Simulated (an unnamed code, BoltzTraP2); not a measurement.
# Ba2TeSe (invented, CuAu-ordered zincblende type): band edges, effective masses and transport, part 2 of 4

How do electrons and holes move in Ba2TeSe (invented, CuAu-ordered zincblende type)? Find the band edges, their curvature and the transport coefficients against doping.

unnamed code; DFT PBE, scalar-relativistic, plane waves, PAW.

So far, gap on the ground-state mesh (eV): step 2 (a first look on a coarse mesh) 2.30; step 3 (relaxing cell and atoms) 2.36. The relaxed cell has a = 5.343, c = 7.588 Å (conventional setting).

## Step 5: Tighter thresholds

The runs that follow take small differences, which need a base closer to rest than an ordinary relaxation gives.

Input file input.yaml:

```yaml
crystal:
  lattice:
    - [5.3425293588, 0.0, 0.0]
    - [0.0, 5.3425293588, 0.0]
    - [0.0, 0.0, 7.5877227039]
  atoms:
    - { symbol: Se, position: [0.0, 0.0, 0.0] }
    - { symbol: Te, position: [0.5, 0.5, 0.5] }
    - { symbol: Ba, position: [0.0, 0.5, 0.2295779176] }
    - { symbol: Ba, position: [0.5, 0.0, 0.7704220824] }
kpoints:
  mp_grid: { grid: [6, 6, 4] }
hamiltonian:
  xc: pbe
scf:
  occupations: { method: fixed }
output:
  forces: true
  stress: true
  eigenvalues: true
  write_density: true
  write_potential: true
  elf: true
  volumetric_format: npy
relax:
  adjacent_minimum: "off"
  f_tol: 0.001
  max_steps: 60
  cell: { stress_tol: 0.01 }
```

Command:

```console
dft run input.yaml --threads 2 --pin off --max-ram 5120MiB --backend cpu --events-out ev --progress --plain --runs-dir out
```

Numbers of over 12 decimals in the logs are rounded to 6 here.

The log of the run:

```text
[...]
Crystal: 4 atoms, lattice volume = 216.573 Å³
Basis set: ecut = 420 eV, 4193 PW (Γ), exchange–correlation on 72×72×108 points (8 copies of the dense FFT grid, shifted against one another)
Bands: 32, of which v1, the nominal top of the filled ones, is band 26 counted from 1 (25 counted from 0)
Symmetry: 8 space group operations
[...]
k-points: 30 of 144 (time reversal used)
[...]
SCF iter   1: F=—  HF=-24354.857987 eV  |F-HF|=—  |Δ(HF+E_count)|=         —  Δρ=1.13e-3  dr2=5.52e-3  ethr=1.77e-3  ⟨swp⟩=6.5  Hψ=3994  notcnv=0  defer=98
[...]
SCF iter   7: F=-24354.859007 eV  HF=-24354.859007 eV  |F-HF|=2.73e-8  |Δ(HF+E_count)|=   1.40e-6  Δρ=3.03e-6  dr2=3.41e-8  ethr=1.92e-10  ⟨swp⟩=21.1  Hψ=10203  notcnv=0
SCF 1 converged in 7 iterations: F = -24354.859007 eV  dr2 = 3.41e-8
  Residual-converged pass: ⟨swp⟩=1.0  Hψ=1090  notcnv=0  max |occ|·‖R‖ = 7.0e-9 eV (tolerance 1.0e-8 eV)  dr2=3.41e-8  dr2_onsite=6.80e-9  max |Δocc| = 0.0e0
[...]
relax step   1: F+E_penalty+E_count = -24354.85900674 eV  Δ(F+E_penalty+E_count) = +0.000e0 eV  max|allowed force component| = 2.855e-3 eV/Å  Δτ_max = 0.0000 Å  P = +0.001 GPa  Ω = 216.573 Å³  (7 SCF iters, dr2 threshold 1.00e-7 eV, accepted)
Crystal: 4 atoms, lattice volume = 216.583 Å³
[...]
SCF iter   6: F=-24354.859012 eV  HF=-24354.859012 eV  |F-HF|=1.02e-10  |Δ(HF+E_count)|=   1.47e-9  Δρ=1.02e-7  dr2=6.16e-11  ethr=1.00e-12  ⟨swp⟩=12.3  Hψ=7223  notcnv=0
SCF 2 converged in 6 iterations: F = -24354.859012 eV  dr2 = 6.16e-11
relax step   2: F+E_penalty+E_count = -24354.85901165 eV  Δ(F+E_penalty+E_count) = -4.908e-6 eV  max|allowed force component| = 1.924e-3 eV/Å  Δτ_max = 0.0008 Å  P = +0.000 GPa  Ω = 216.583 Å³  energy of the carried Pulay correction = -2.644e-7 eV  (6 SCF iters, dr2 threshold 5.09e-10 eV, accepted)
Crystal: 4 atoms, lattice volume = 216.587 Å³
[...]
SCF iter   5: F=-24354.859017 eV  HF=-24354.859017 eV  |F-HF|=5.09e-11  |Δ(HF+E_count)|=  2.62e-10  Δρ=1.74e-7  dr2=7.46e-11  ethr=1.00e-12  ⟨swp⟩=11.4  Hψ=7406  notcnv=0
SCF 3 converged in 5 iterations: F = -24354.859017 eV  dr2 = 7.46e-11
relax step   3: F+E_penalty+E_count = -24354.85901656 eV  Δ(F+E_penalty+E_count) = -4.911e-6 eV  max|allowed force component| = 2.006e-3 eV/Å  Δτ_max = 0.0001 Å  P = -0.000 GPa  Ω = 216.587 Å³  energy of the carried Pulay correction = -3.822e-7 eV  (5 SCF iters, dr2 threshold 2.31e-10 eV, accepted)
[...]
relax step   4: F+E_penalty+E_count = -24354.85903812 eV  Δ(F+E_penalty+E_count) = -2.156e-5 eV  max|allowed force component| = 2.675e-4 eV/Å  Δτ_max = 0.0013 Å  P = -0.002 GPa  Ω = 216.597 Å³  energy of the carried Pulay correction = -6.856e-7 eV  (7 SCF iters, dr2 threshold 2.51e-10 eV, accepted)
[...]
SCF iter   6: F=-24354.859038 eV  HF=-24354.859038 eV  |F-HF|=0.00e0  |Δ(HF+E_count)|=  2.18e-11  Δρ=6.66e-9  dr2=3.25e-13  ethr=1.00e-12  ⟨swp⟩=5.5  Hψ=4211  notcnv=0
SCF 5 converged in 6 iterations: F = -24354.859038 eV  dr2 = 3.25e-13
relax step   5: F+E_penalty+E_count = -24354.85903762 eV  Δ(F+E_penalty+E_count) = +5.031e-7 eV  max|allowed force component| = 2.645e-4 eV/Å  Δτ_max = 0.0000 Å  P = -0.002 GPa  Ω = 216.597 Å³  stress off target by 1.99e-3 GPa  SCF on the basis re-selected at this cell (its energy is not comparable with the rows above)  (6 SCF iters)
[...]
SCF converged after 6 iterations
Free energy (F): -24354.859038 eV
[...]
Internal energy: -24354.859038 eV  (E = F + TS)
E sigma→0 (E₀):  -24354.859038 eV
Fermi energy:    3.282539 eV
[...]
--- Forces (eV/Å), atoms counted from 1 ---
  atom   1  Se    -0.00000000     0.00000000     0.00000000
  atom   2  Te     0.00000000     0.00000000     0.00000000
  atom   3  Ba     0.00000000     0.00000000    -0.00026452
  atom   4  Ba     0.00000000     0.00000000     0.00026452
  max |Σ_I F_I| component: 1.09e-16 eV/Å
--- Stress (GPa, compression-positive) ---
       -0.001468       0.000000      -0.000000
        0.000000      -0.001468       0.000000
       -0.000000       0.000000      -0.001985
  P = ⅓ Tr σ = -0.0016 GPa (-0.016 kbar)
--- Band table (eV; the first three rows and the last of 30) ---
  k-point 0: bands = [... 22 lower, 2.6450, 2.7175, 3.2825, 3.2825, 5.6518, 6.3381, 7.3134, 7.6112, ... 2 higher]
  k-point 1: bands = [... 22 lower, 2.6877, 2.6877, 3.2152, 3.2152, 6.0564, 6.4121, 7.3614, 7.6840, ... 2 higher]
  k-point 2: bands = [... 22 lower, 2.7435, 2.7435, 3.1355, 3.1355, 6.4884, 6.7469, 7.3035, 7.3764, ... 2 higher]
  k-point 29: bands = [... 22 lower, 2.8270, 2.8270, 3.1767, 3.2345, 6.1626, 6.3975, 7.0954, 7.0954, ... 2 higher]
--- Relaxed structure (4 steps of the walk, 4 accepted, 1 SCFs on fresh bases) ---
[...]
cell:  # Å, volume = 216.5975 Å³
    - [5.352294, 0.0, 0]
    - [0.0, 5.352294, 0.0]
    - [0, 0.0, 7.560899]
  atoms:
    - { symbol: Se, position: [0, 0.0, 0] }
    - { symbol: Te, position: [0.5, 0.5, 0.5] }
    - { symbol: Ba, position: [0, 0.5, 0.229503] }
    - { symbol: Ba, position: [0.5, 0.0, 0.770497] }
```

Run time: 40 s. Hardware: 2 threads of Intel Xeon Platinum 8488C (Sapphire Rapids), shared host; peak memory 0.61 GiB; 79 s of CPU time.

Step by step:

```
step  energy less that of the first step (eV)  largest force component (eV/Å)  pressure (GPa)  volume (Å³)
   1                                   0.0000                          0.0029            0.00       216.57
   2                                   0.0000                          0.0019            0.00       216.58
   3                                   0.0000                          0.0020            0.00       216.59
   4                                   0.0000                          0.0003            0.00       216.60
  5*                                   0.0000                          0.0003            0.00       216.60
```

Relaxation steps marked * repeat the geometry before them on a plane-wave basis chosen anew for their cell, so energy and pressure can jump there.

The run keeps the 8 symmetry operations that it works with, so distortions that break them were not tested.

```
conventional cell, symmetrised  before  after  change
                         a (Å)   5.343  5.352  +0.2 %
                         b (Å)   5.343  5.352  +0.2 %
                         c (Å)   7.588  7.561  -0.4 %
              volume (Å³/atom)   54.14  54.15  +0.0 %
```

Numbers from this step:

- pressure: -0.001641 GPa
- volume per atom: 54.15 Å³
- gap on the ground-state mesh: 2.369 eV
- direct gap on the ground-state mesh: 2.369 eV

Electrostatic potential energy in the ac plane at fractional y = 0.000, with atoms of Se and Ba within 0.2 Å of it. With pseudopotentials it is smooth inside the atoms' cores, unlike the true potential.

Ten even steps from '0' (-35 eV) to '9' (9 eV), each cell a mean:
```
755899888899746
557887655789864
778985211368987
999872000048999
999861000037999
999862000047999
999875211368999
999987655688999
999998888899999
999999999999999
999999999999999
999999999999999
999999999999999
999999999999999
999999999999999
999999999999999
999999999999999
899999999999998
568999999999975
656999999999755
765899999999657
```
Columns run along a (5.4 Å; values clipped at the 3rd and 97th percentile), rows up along c (7.6 Å). Atoms in or near the plane, at fractional coordinates: Se at (0.00, 0.00), Ba at (0.50, 0.77).

Valence density in the ac plane at fractional y = 0.000, with atoms of Se and Ba within 0.2 Å of it. It is the smooth field of the valence electrons, not physical close to the nuclei.

Values in e/Å³, 21 rows by 15 columns, each cell a mean:
```
20  6  1  0  0  0  0  0  0  0  0  0  1  2 12
 3  1  1  0  0  0  0  1  1  0  0  0  0  1  2
 1  0  0  0  0  1  1  1  1  1  0  0  0  0  1
 0  0  0  0  0  1  1  1  1  1  1  0  0  0  0
 0  0  0  0  0  1  1  0  1  1  1  0  0  0  0
 0  0  0  0  0  1  1  1  1  1  1  0  0  0  0
 0  0  0  0  0  1  1  1  1  1  0  0  0  0  0
 0  0  0  0  0  0  0  1  1  0  0  0  0  0  0
 0  0  0  0  0  0  0  0  0  0  0  0  0  0  0
 0  0  0  0  0  0  0  0  0  0  0  0  0  0  0
 0  0  0  0  0  0  0  0  0  0  0  0  0  0  0
 0  0  0  0  0  0  0  0  0  0  0  0  0  0  0
 0  0  0  0  0  0  0  0  0  0  0  0  0  0  0
 0  0  0  0  0  0  0  0  0  0  0  0  0  0  0
 0  0  0  0  0  0  0  0  0  0  0  0  0  0  0
 0  0  0  0  0  0  0  0  0  0  0  0  0  0  0
 0  0  0  0  0  0  0  0  0  0  0  0  0  0  0
 0  0  0  0  0  0  0  0  0  0  0  0  0  0  0
 1  1  0  0  0  0  0  0  0  0  0  0  0  1  1
 9  3  1  0  0  0  0  0  0  0  0  0  0  1  6
34 10  1  0  0  0  0  0  0  0  0  0  1  3 20
```
Columns run along a (5.4 Å), rows up along c (7.6 Å). Atoms in or near the plane, at fractional coordinates: Se at (0.00, 0.00), Ba at (0.50, 0.77).

ELF in the ac plane at fractional y = 0.000, with atoms of Se and Ba within 0.2 Å of it. It is the smooth field of the valence electrons, not physical close to the nuclei.

Ten even steps from '0' (0.00) to '9' (0.89), each cell a mean:
```
368841132126885
788623788524888
887327999842588
874159634882268
651179400794136
310289723995002
000169999984000
000026888751000
000001233200000
000000000000000
000000000000000
000000000000000
000000000000000
000000000000000
211000000000012
553200000001245
876520000013577
888752000136788
888863000157888
578873000158886
158862000048873
```
Columns run along a (5.4 Å), rows up along c (7.6 Å). Atoms in or near the plane, at fractional coordinates: Se at (0.00, 0.00), Ba at (0.50, 0.77).

## Step 6: Band mesh and path

Transport needs the bands over the whole zone. They are solved at fixed density on 12×12×8 points, with empty bands.

Input file input.yaml:

```yaml
crystal:
  lattice:
    - [5.3522940511, 0.0, 0.0]
    - [0.0, 5.3522940511, 0.0]
    - [0.0, 0.0, 7.5608990633]
  atoms:
    - { symbol: Se, position: [0.0, 0.0, 0.0] }
    - { symbol: Te, position: [0.5, 0.5, 0.5] }
    - { symbol: Ba, position: [0.0, 0.5, 0.2295027462] }
    - { symbol: Ba, position: [0.5, 0.0, 0.7704972538] }
kpoints:
  mp_grid: { grid: [6, 6, 4] }
  band_path:
    path:
      - [[0.0, 0.0, 0.0], [0.0, 0.5, 0.0], [0.5, 0.5, 0.0], [0.0, 0.0, 0.0], [0.0, 0.0, 0.5], [0.0, 0.5, 0.5], [0.5, 0.5, 0.5], [0.0, 0.0, 0.5]]
      - [[0.0, 0.5, 0.0], [0.0, 0.5, 0.5]]
      - [[0.5, 0.5, 0.0], [0.5, 0.5, 0.5]]
    npoints: 8
hamiltonian:
  xc: pbe
scf:
  occupations: { method: gaussian, width: 0.01 }
  n_extra_bands: 10
output:
  eigenvalues: true
  boltztrap: { nscf_kmesh: [12, 12, 8] }
checkpoint:
  read: start.run
  write: ck
  compress: false
  write_wavefunctions: false
  write_every: 100000
```

The log of the run:

```text
Warning: checkpoint.read: basis.xc_grid differs: saved 2, current 1 (points along each axis for each point of the dense box; where the key is left out runs that use forces, runs that use the stress, dielectric runs by a finite field, finite-displacement phonons, runs of phonons.displacement_patterns under a GGA or a meta-GGA, phonons by method: dfpt, dielectric runs by the response, runs on support functions, runs on [...]
[...]
Crystal: 4 atoms, lattice volume = 216.597 Å³
Basis set: ecut = 420 eV, 4185 PW (Γ)
Bands: 36, of which v1, the nominal top of the filled ones, is band 26 counted from 1 (25 counted from 0)
Symmetry: 8 space group operations
[...]
k-points: 30 of 144 (time reversal used)
[...]
SCF iter   3: F=-24354.859104 eV  HF=-24354.859104 eV  |F-HF|=1.57e-9  |Δ(HF+E_count)|=   2.70e-9  Δρ=1.91e-7  dr2=1.27e-10  ethr=1.00e-12  ⟨swp⟩=1.9  Hψ=3119  notcnv=0
SCF 1 converged in 3 iterations: F = -24354.859104 eV  dr2 = 1.27e-10
[...]
NSCF: frozen V_eff on 75 k-points
[...]
SCF converged after 3 iterations
Free energy (F): -24354.859104 eV
[...]
Internal energy: -24354.859104 eV  (E = F + TS)
E sigma→0 (E₀):  -24354.859104 eV
Fermi energy:    4.467238 eV
[...]
--- Band table (eV; the first three rows and the last of 30) ---
  k-point 0: bands = [... 22 lower, 2.6450, 2.7176, 3.2826, 3.2826, 5.6519, 6.3384, 7.3134, 7.6112, ... 6 higher]
  k-point 1: bands = [... 22 lower, 2.6878, 2.6878, 3.2152, 3.2152, 6.0565, 6.4123, 7.3614, 7.6841, ... 6 higher]
  k-point 2: bands = [... 22 lower, 2.7435, 2.7435, 3.1355, 3.1355, 6.4885, 6.7469, 7.3035, 7.3766, ... 6 higher]
  k-point 29: bands = [... 22 lower, 2.8270, 2.8270, 3.1768, 3.2345, 6.1627, 6.3978, 7.0954, 7.0954, ... 6 higher]
```

Wall time 42 s (2 threads); peak memory 0.85 GiB; 83 s of CPU time.

Numbers from this step:

```
free energy : -24354.8591 eV
```

The electronic bands at the labelled points (eV, zero at the Fermi level of the run; v1 is the highest filled band, c1 the lowest empty one):

```
    point     v4     v3     v2     v1    c1    c2    c3    c4
        Γ  -1.82  -1.75  -1.19  -1.19  1.19  1.87  2.85  3.14
  halfway  -1.79  -1.66  -1.44  -1.24  1.65  2.23  2.77  2.89
        X  -1.75  -1.70  -1.61  -1.30  2.24  2.61  2.74  2.98
  halfway  -1.53  -1.45  -1.39  -1.26  1.82  2.13  2.80  3.01
        M  -1.29  -1.26  -1.26  -1.25  1.72  1.93  2.86  2.86
  halfway  -1.76  -1.53  -1.45  -1.24  1.69  2.25  2.69  2.84
        Γ  -1.82  -1.75  -1.19  -1.19  1.19  1.87  2.85  3.14
  halfway  -1.78  -1.78  -1.25  -1.25  1.59  1.95  2.89  3.22
        Z  -1.72  -1.72  -1.33  -1.33  2.02  2.28  2.84  2.91
  halfway  -1.75  -1.67  -1.49  -1.33  2.41  2.49  2.93  3.06
        R  -1.77  -1.55  -1.54  -1.34  2.57  3.07  3.11  3.25
  halfway  -1.70  -1.50  -1.45  -1.40  2.02  2.40  2.82  2.86
        A  -1.64  -1.64  -1.29  -1.23  1.70  1.93  2.63  2.63
  halfway  -1.72  -1.56  -1.51  -1.45  2.28  2.71  2.75  2.78
        Z  -1.72  -1.72  -1.33  -1.33  2.02  2.28  2.84  2.91
jump to X  -1.75  -1.70  -1.61  -1.30  2.24  2.61  2.74  2.98
  halfway  -1.76  -1.61  -1.57  -1.32  2.38  2.85  2.88  3.08
        R  -1.77  -1.55  -1.54  -1.34  2.57  3.07  3.11  3.25
jump to M  -1.29  -1.26  -1.26  -1.25  1.72  1.93  2.86  2.86
  halfway  -1.41  -1.41  -1.29  -1.24  1.71  1.93  2.73  2.73
        A  -1.64  -1.64  -1.29  -1.23  1.70  1.93  2.63  2.63
```

On this path the gap is direct, 2.37 eV, with the valence top at Γ and the conduction bottom at Γ.

## Step 7: Curvature at the band edges

The curvature is taken from levels at small steps around each extremum, in 13 directions and at two step lengths.

input.yaml, the sections that differ from step 6:

```yaml
kpoints:
  mp_grid: { grid: [6, 6, 4] }
output:
  eigenvalues: true
  eigenstates:
    kpoints:
      - [0.0, 0.0, 0.0]
      - [0.006814752, 0.0, 0.0]
      - [0.0, 0.006814752, 0.0]
      - [0.0, 0.0, 0.009626836]
      - [0.004818758, 0.004818758, 0.0]
      - [0.004818758, -0.004818758, 0.0]
      - [0.004818758, 0.0, 0.006807201]
      - [0.004818758, 0.0, -0.006807201]
      [... 204 more points cut here ...]
# crystal, hamiltonian, scf, checkpoint: as in step 6
```

The log of the run:

```text
[...]
Crystal: 4 atoms, lattice volume = 216.597 Å³
Basis set: ecut = 420 eV, 4185 PW (Γ)
Bands: 36, of which v1, the nominal top of the filled ones, is band 26 counted from 1 (25 counted from 0)
Symmetry: 8 space group operations
[...]
k-points: 30 of 144 (time reversal used)
[...]
SCF iter   3: F=-24354.859104 eV  HF=-24354.859104 eV  |F-HF|=1.57e-9  |Δ(HF+E_count)|=   2.70e-9  Δρ=1.91e-7  dr2=1.27e-10  ethr=1.00e-12  ⟨swp⟩=1.9  Hψ=3119  notcnv=0
SCF 1 converged in 3 iterations: F = -24354.859104 eV  dr2 = 1.27e-10
[...]
SCF converged after 3 iterations
Free energy (F): -24354.859104 eV
[...]
Internal energy: -24354.859104 eV  (E = F + TS)
E sigma→0 (E₀):  -24354.859104 eV
Fermi energy:    4.467238 eV
[...]
--- Band table (eV; the first three rows and the last of 30) ---
  k-point 0: bands = [... 22 lower, 2.6450, 2.7176, 3.2826, 3.2826, 5.6519, 6.3384, 7.3134, 7.6112, ... 6 higher]
  k-point 1: bands = [... 22 lower, 2.6878, 2.6878, 3.2152, 3.2152, 6.0565, 6.4123, 7.3614, 7.6841, ... 6 higher]
  k-point 2: bands = [... 22 lower, 2.7435, 2.7435, 3.1355, 3.1355, 6.4885, 6.7469, 7.3035, 7.3766, ... 6 higher]
  k-point 29: bands = [... 22 lower, 2.8270, 2.8270, 3.1768, 3.2345, 6.1627, 6.3978, 7.0954, 7.0954, ... 6 higher]
```

Wall time 59 s (2 threads); peak memory 1.1 GiB.

Numbers from this step:

```yaml
gap: 2.369 eV
least_direct_gap_at_the_extrema: 2.369 eV
```

Principal masses from central differences at 0.008 and 0.03 1/Å; none where several bands meet, where no mass tensor could be fitted or where the gap at the point is too small for a parabola. Band extrema:

```
      band  point    k1    k2    k3  valleys in the zone  degeneracy  E - E_VBM (eV)  direct gap there (eV)  m1 (m_e)  m2 (m_e)  m3 (m_e)  DOS mass of one valley (m_e)  conductivity mass (m_e)  non-parabolicity (1/eV)
conduction      Γ     0     0     0                    1           1           2.369                  2.369     0.354     0.411     0.411                         0.391                     0.39                        -
conduction      A  -0.5  -0.5  -0.5                    1           1            2.88                  2.928       1.1       1.1      12.7                          2.49                     1.58                        -
   valence      Γ     0     0     0                    1           2               0                  2.369         -         -         -                             -                        -                        -
   valence      A  -0.5  -0.5  -0.5                    1           1         -0.0481                  2.928      1.48      1.48      18.3                          3.43                     2.14                        -
```

Cartesian directions of the cell. Directional masses, by row:

```
      band  point  branch from the edge  offset from the edge (eV)  m along 100 (m_e)  m along 010 (m_e)  m along 001 (m_e)  m along 110 (m_e)  m along 101 (m_e)  m along 011 (m_e)  m along 111 (m_e)
conduction      Γ                     1                          0              0.411              0.411              0.354              0.411              0.381              0.381               0.39
conduction      A                     1                          0                1.1                1.1                 12                1.1               2.03               2.03               1.59
   valence      Γ                     1                          0               4.73               4.73               2.11               4.59               2.91               2.91               3.29
   valence      Γ                     2                          0               1.03               1.03               2.11               1.03               1.38               1.38               1.24
   valence      A                     1                          0               1.48               1.48               18.4               1.48               2.74               2.74               2.14
   valence      A                     2                     0.0577               1.39               1.39                  -               1.39               2.75               2.75               2.07
```

Band alignment, in eV, zero at the valence-band maximum:

```
              energy (eV)
conduction Γ         2.37
conduction A         2.88
   valence Γ         0.00
   valence Γ         0.00
   valence A        -0.05
   valence A        -0.11
```

The refined gap is 2.369 eV, within a few meV of the value on the ground-state mesh. Spin–orbit coupling is left out, and with these heavy atoms it can move the edges and change the masses.

(Continued in part 3 of 4.)

[Launcher and loader lines and one remark on files are left out of these logs.]

[Logs are printed without paths, hosts, clocks, repeated set-up lines and the standing remarks that a program may print on its own settings, such as how far it seeks lower states.]

[Hosts, paths, dates, database ids (printed as entryN), source tags and the programs' standing remarks are cut or masked in the printed files.]
